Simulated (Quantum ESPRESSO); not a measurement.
# The (110) face of zinc-blende SiC (14-atom slab): surface electronic structure, part 3 of 3

How far below the vacuum do the levels of the (110) face of zinc-blende SiC (14-atom slab) lie, and where along the normal do they sit?

Quantum ESPRESSO 7.5; DFT, PBEsol, plane waves, ultrasoft GBRV pseudopotentials, scalar-relativistic.

So far, work function, upper face (eV): step 4 (planar potential and vacuum level) 5.45.

## (6) Bands by layer

The bands are solved at chosen points on the fixed potential, and their plane-wave coefficients give each state's share by layer.

Contents of bands.in:

```
&control
  calculation = 'bands'
  prefix = 'pes'
  outdir = './tmp'
  pseudo_dir = './pp'
  verbosity = 'high'
/
&system
  ibrav = 0
  nat = 14
  ntyp = 2
  ecutwfc = 40.0
  ecutrho = 200.0
  occupations = 'smearing'
  nbnd = 40
  smearing = 'fd'
  degauss = 0.00147
/
&electrons
  conv_thr = 8.4e-08
  mixing_beta = 0.3
  electron_maxstep = 120
  mixing_mode = 'local-TF'
  diago_full_acc = .true.
/
ATOMIC_SPECIES
C 12.0110 c_pbesol_v1.2.uspp.F.UPF
Si 28.0850 si_pbesol_v1.uspp.F.UPF
CELL_PARAMETERS angstrom
 3.082985360 0.000000000 0.000000000
 0.000000000 4.360001050 0.000000000
 0.000000000 0.000000000 23.548955120
ATOMIC_POSITIONS crystal
C 0.500000000 0.239390050 0.695933810
Si 0.000000000 0.044467300 0.685657830
Si 0.500000000 0.495288740 0.632995980
C 0.000000000 0.739785430 0.631385850
Si 0.000000000 0.000000000 0.565459070
C 0.500000000 0.250000000 0.565459070
Si 0.500000000 0.500000000 0.500000000
C 0.000000000 0.750000000 0.500000000
Si 0.000000000 0.000000000 0.434540930
C 0.500000000 0.250000000 0.434540930
Si 0.500000000 0.495288740 0.367004020
C 0.000000000 0.739785430 0.368614150
Si 0.000000000 0.044467300 0.314342170
C 0.500000000 0.239390050 0.304066190
K_POINTS crystal
36
 0.50000000 0.00000000 0.00000000 1
 0.45000000 0.00000000 0.00000000 1
 0.40000000 0.00000000 0.00000000 1
 0.35000000 0.00000000 0.00000000 1
 0.30000000 0.00000000 0.00000000 1
 0.25000000 0.00000000 0.00000000 1
 ! [... 28 more points ...]
 0.50000000 0.12500000 0.00000000 1
 0.50000000 0.06250000 0.00000000 1
```

Started as:

```
> OMP_NUM_THREADS=1 mpirun -n 4 pw.x -nk 4 -in bands.in > bands.out
```

The job ended after 94 s (4 MPI ranks of Arm Neoverse V1, shared host; 6.3 min of CPU time).

A(k,E), total over k along the path and E. Zero: Fermi level.

Values in eV⁻¹, 12 rows by 16 columns, each cell a mean:
```
2.7 2.2 1.6 2.2 2.3 2.0 1.8 2.5 2.9 2.7 2.7 2.8 2.8 2.1 2.3 3.0
1.7 1.9 2.8 2.0 1.7 1.5 1.4 1.6 1.1 0.3 0.4 0.4 0.6 2.2 1.7 1.5
1.2 1.7 1.9 1.9 1.8 2.0 2.2 1.7 1.5 1.5 1.1 0.5 0.3 0.6 1.6 1.3
1.2 1.6 0.5 0.6 1.1 1.1 0.7 0.4 0.4 0.4 0.8 1.4 1.6 1.6 0.9 1.1
1.8 0.5 0.2 0.3 0.5 0.5 0.4 0.3 0.4 0.5 0.9 1.1 1.2 1.2 1.8 2.0
1.6 1.7 1.7 2.3 3.4 3.4 2.4 2.0 1.9 1.6 1.2 0.9 0.8 0.9 1.3 1.5
0.8 1.2 1.9 3.6 3.2 3.4 4.8 6.2 5.6 4.2 3.4 2.5 2.4 1.6 0.9 0.7
2.9 3.2 3.5 2.5 2.4 3.0 3.9 4.1 4.4 2.7 2.6 3.0 2.7 3.2 3.3 3.1
4.5 3.7 3.6 3.7 3.5 2.8 2.4 1.2 1.4 3.3 1.6 2.1 2.3 2.9 4.3 4.6
2.5 3.3 3.3 2.4 1.4 2.2 1.0 1.6 1.7 2.2 2.9 2.3 3.0 2.9 2.2 2.4
2.2 2.4 2.2 1.6 1.8 0.9 1.3 1.0 1.0 2.2 2.1 1.0 0.4 0.3 0.4 1.6
2.9 2.6 2.0 1.3 1.1 1.8 1.2 0.9 0.9 0.7 3.4 2.5 1.5 1.9 3.7 3.5
```
Columns: k along the path (Å⁻¹) from 0 to 3.48 (not evenly spaced); rows upwards: E (eV) from -7.7 to 5.08.

A(k,E), top over k along the path and E. Zero: Fermi level.

Values in eV⁻¹, 12 rows by 16 columns, each cell a mean:
```
0.74 0.58 0.46 0.49 0.55 0.50 0.46 0.59 0.75 0.74 0.66 0.64 0.63 0.63 0.72 0.83
0.52 0.58 0.76 0.69 0.56 0.51 0.47 0.56 0.37 0.09 0.10 0.11 0.15 0.52 0.54 0.48
0.32 0.42 0.70 0.74 0.73 0.82 0.88 0.73 0.68 0.67 0.47 0.19 0.12 0.14 0.33 0.34
0.28 0.58 0.19 0.17 0.33 0.31 0.22 0.16 0.15 0.15 0.34 0.63 0.70 0.69 0.32 0.22
0.73 0.21 0.08 0.11 0.17 0.17 0.14 0.12 0.14 0.22 0.37 0.48 0.51 0.51 0.78 0.83
0.70 0.71 0.70 0.76 1.02 0.99 0.78 0.74 0.74 0.67 0.50 0.35 0.32 0.39 0.54 0.66
0.26 0.34 0.44 0.94 0.91 0.96 1.27 1.53 1.29 0.96 0.82 0.62 0.61 0.46 0.29 0.22
0.95 0.91 0.96 0.75 0.76 0.93 1.24 1.28 1.39 0.74 0.74 0.91 0.82 0.85 0.93 0.98
0.97 0.91 1.10 1.20 1.14 0.87 0.69 0.34 0.42 1.01 0.45 0.59 0.75 0.92 1.07 0.97
0.75 0.91 0.92 0.69 0.42 0.63 0.30 0.48 0.52 0.69 0.84 0.62 0.70 0.68 0.62 0.75
0.61 0.73 0.61 0.37 0.41 0.24 0.38 0.33 0.36 0.69 0.69 0.25 0.09 0.07 0.11 0.43
0.89 0.72 0.57 0.39 0.33 0.48 0.39 0.32 0.29 0.22 0.91 0.70 0.39 0.52 1.05 1.10
```
Columns: k along the path (Å⁻¹) from 0 to 3.48 (not evenly spaced); rows upwards: E (eV) from -7.7 to 5.08.

A(k,E), middle over k along the path and E. Zero: Fermi level.

Ten even steps from '_' (0.05 eV⁻¹) to '@' (4.22 eV⁻¹), each cell a mean:
```
::::::--......::::..........::::------------==------======--::....::==--::
::::::....__..::____....______......::::....__..::::::::::----..______::::
......::::----......____......____......__________________..--::::........
....____::::....____....________..____________________________--::........
......::::__________________....________________________________::--......
....::..________..__________....__________________________________..::....
::..______________..........__________________________________________..::
__________________________________________________________________________
__________________________________________________________________________
________________..::----::........________________________________________
________________::--::::--==--....________________________________________
________......==--::::----==++####******++++----::........________________
..........--====--------::::::--++%%@@%%++==****==============::::........
::::::::==--==::..::::::::::--::--==--==++--....--::::::....::==--::::::::
----==++--==::..::::::::------==--..____::==::..::==::::----::::====------
**##**::----------------::..--::__........::==::..__::::......::::==******
==----++--::::..::......__::..______......__::--....::--::::::--==++**++==
::..::----==----..____..--::____........::--__::==::..::========::..__..::
__::--::....----------::____....__________..::____::--::..________________
::::....::::..............____..__________..::--..____________________..::
----......__....__________..::__..........____--::::..______________--==--
::..------::............::::..________________::**==----::::----==**==::::
```
Columns: k along the path (Å⁻¹) from 0 to 3.48 (not evenly spaced); rows upwards: E (eV) from -7.7 to 5.08.

Peaks of A(k,E) at the labelled points: for each region the eleven nearest the zero at most, each over 6 % of that point's highest, and the highest may be left out; weight and spread sum the levels within three half widths or 0.3 eV, so near peaks share levels. Peaks of the spectral function, the first 40 of 127 rows:

| point | weight on | E (eV) | A (1/eV) | weight near the peak | rms spread of levels (eV) |
| --- | --- | --- | --- | --- | --- |
| X | total | -3.86 | 5.566 | 5 | 0.234 |
| X | total | -3.1 | 3.29 | 2 | 0.158 |
| X | total | -2.52 | 4.375 | 2 | 0.039 |
| X | total | -0.56 | 2.868 | 2 | 0.151 |
| X | total | -0.26 | 3.348 | 3 | 0.218 |
| X | total | -0.08 | 3.185 | 2 | 0.116 |
| X | total | 0.54 | 2.502 | 1 | 0 |
| X | total | 1.38 | 2.369 | 1 | 0 |
| X | total | 2.26 | 2.365 | 1 | 0 |
| X | total | 3.06 | 2.461 | 1 | 0 |
| X | total | 3.62 | 2.507 | 1 | 0 |
| X | top | -3.6 | 1.095 | 0.938 | 0.211 |
| X | top | -3.42 | 1.19 | 1.047 | 0.251 |
| X | top | -3.1 | 1.113 | 0.704 | 0.158 |
| X | top | -2.52 | 1.392 | 0.639 | 0.039 |
| X | top | -0.56 | 1.293 | 0.904 | 0.15 |
| X | top | -0.26 | 1.434 | 1.312 | 0.219 |
| X | top | -0.08 | 1.318 | 0.844 | 0.116 |
| X | top | 0.54 | 1.039 | 0.428 | 0 |
| X | top | 1.38 | 0.388 | 0.142 | 0 |
| X | top | 2.26 | 0.584 | 0.243 | 0 |
| X | top | 3.06 | 0.737 | 0.301 | 0 |
| X | middle | -4.22 | 3.371 | 2.509 | 0.187 |
| X | middle | -3.84 | 3.328 | 3.381 | 0.276 |
| X | middle | -3.12 | 1.068 | 0.592 | 0.157 |
| X | middle | -2.52 | 1.591 | 0.722 | 0.039 |
| X | middle | -0.06 | 0.554 | 0.311 | 0.114 |
| X | middle | 0.54 | 0.424 | 0.145 | 0 |
| X | middle | 1.38 | 1.594 | 0.715 | 0 |
| X | middle | 2.26 | 1.197 | 0.513 | 0 |
| X | middle | 3.06 | 0.986 | 0.397 | 0 |
| X | middle | 3.62 | 0.927 | 0.355 | 0 |
| X | middle | 4.38 | 1.749 | 1.455 | 0.184 |
| Γ | total | -3.14 | 3.332 | 3 | 0.273 |
| Γ | total | -2.8 | 3.002 | 2 | 0.173 |
| Γ | total | -1.94 | 6.776 | 3 | 0.011 |
| Γ | total | -1.36 | 3.062 | 2 | 0.22 |
| Γ | total | -0.88 | 3.621 | 3 | 0.153 |
| Γ | total | -0.58 | 5.36 | 4 | 0.183 |
| Γ | total | 1.2 | 2.343 | 1 | 0 |

States with weight above 0.08 nearest the zero at X of the zone, within the window kept, -8.0 to 5.1 eV (levels that the program groups as degenerate share a row):

| E (eV) | weight, total | weight, top | weight, middle |
| --- | --- | --- | --- |
| -3.09 | 1.00 | 0.37 | 0.26 |
| -2.56 | 1.00 | 0.32 | 0.35 |
| -2.48 | 1.00 | 0.32 | 0.37 |
| -0.58 | 1.00 | 0.47 | 0.07 |
| -0.28 | 1.00 | 0.44 | 0.13 |
| -0.04 | 1.00 | 0.41 | 0.18 |
| 0.54 | 1.00 | 0.43 | 0.14 |
| 1.39 | 1.00 | 0.14 | 0.71 |
| 2.25 | 1.00 | 0.24 | 0.51 |
| 3.05 | 1.00 | 0.30 | 0.40 |

States with weight above 0.08 nearest the zero at Γ of the zone, within the window kept, -8.0 to 5.1 eV (levels that the program groups as degenerate share a row):

| E (eV) | weight, total | weight, top | weight, middle |
| --- | --- | --- | --- |
| -1.95 | 1.00 | 0.28 | 0.45 |
| -1.95 | 1.00 | 0.23 | 0.54 |
| -1.93 | 1.00 | 0.25 | 0.50 |
| -1.36 | 1.00 | 0.39 | 0.22 |
| -0.92 | 1.00 | 0.32 | 0.36 |
| -0.65 | 1.00 | 0.10 | 0.80 |
| -0.56 | 1.00 | 0.41 | 0.17 |
| -0.41 | 1.00 | 0.33 | 0.34 |
| 1.21 | 1.00 | 0.26 | 0.49 |
| 2.00 | 1.00 | 0.39 | 0.22 |

States with weight above 0.08 nearest the zero at Y of the zone, within the window kept, -8.0 to 5.1 eV (levels that the program groups as degenerate share a row):

| E (eV) | weight, total | weight, top | weight, middle |
| --- | --- | --- | --- |
| -2.26 | 1.00 | 0.47 | 0.06 |
| -2.24 | 1.00 | 0.31 | 0.37 |
| -2.09 | 1.00 | 0.18 | 0.64 |
| -1.95 | 1.00 | 0.13 | 0.75 |
| -1.88 | 1.00 | 0.21 | 0.59 |
| -1.86 | 1.00 | 0.16 | 0.69 |
| -1.72 | 1.00 | 0.10 | 0.80 |
| -0.68 | 1.00 | 0.44 | 0.13 |
| -0.52 | 1.00 | 0.44 | 0.13 |
| 2.05 | 1.00 | 0.44 | 0.12 |

States with weight above 0.08 nearest the zero at S of the zone, within the window kept, -8.0 to 5.1 eV (levels that the program groups as degenerate share a row):

| E (eV) | weight, total | weight, top | weight, middle |
| --- | --- | --- | --- |
| -3.42 | 1.00 | 0.35 | 0.29 |
| -3.34 | 1.00 | 0.34 | 0.32 |
| -2.62 | 1.00 | 0.28 | 0.43 |
| -2.19 | 1.00 | 0.36 | 0.29 |
| -2.14 | 1.00 | 0.17 | 0.67 |
| -1.93 | 1.00 | 0.22 | 0.57 |
| -0.26 | 1.00 | 0.43 | 0.13 |
| 0.02 | 1.00 | 0.42 | 0.16 |
| 1.45 | 1.00 | 0.45 | 0.10 |
| 1.72 | 1.00 | 0.46 | 0.09 |

## (7) Summary of results

- work function: 5.45 eV
- states held at the top: -2.26 eV at Y (47 % on each face)

**Reading.** The Fermi level of the (110) face of zinc-blende SiC (14-atom slab) lies 5.45 eV below the vacuum. 1 level of weight over 0.3 between −3.0 and 3.0 eV at the labelled points keeps to the outer layers (over 36 % in the top region, under 6 % in the middle), as surface states do; it lies at -2.26 eV (Y). At 21.2 eV the valence spectrum has its highest listed peaks within 10.8 eV at 0.5 eV (C 2p), 2.0 eV (C 2p), 2.6 eV (C 2p), 3.5 eV (C 2p) and 4.5 eV (C 2p). At 1486.7 eV the valence spectrum has its highest listed peaks within 13 eV at 3.5 eV (mixed, Si 3p leading), 4.9 eV (mixed, Si 3s leading), 5.8 eV (mixed, Si 3s leading), 7.6 eV (Si 3s) and 12.2 eV (C 2s). The shell named is the one with most of the intensity, cross sections included, not always the one with most states there. In the main run, from 1486.7 eV towards hard X-rays the Si 3s share grows by 25 points, as its cross section falls more slowly with photon energy than those of the shells it gains on. The slab's own atoms span 9.2 Å, so bulk bands appear as a few quantum-well levels, and states of the two faces can mix.

[Logs are printed without paths, hosts, clocks, repeated set-up lines and the standing remarks that a program may print on its own settings, such as how far it seeks lower states.]

[Hosts, paths, dates, database ids (printed as entryN), source tags and the programs' standing remarks are cut or masked in the printed files.]

[Maps of the electrostatic potential energy from the unnamed code leave out the sawtooth potential of an applied field or a dipole correction, so their vacuum need not be flat; work functions include it.]
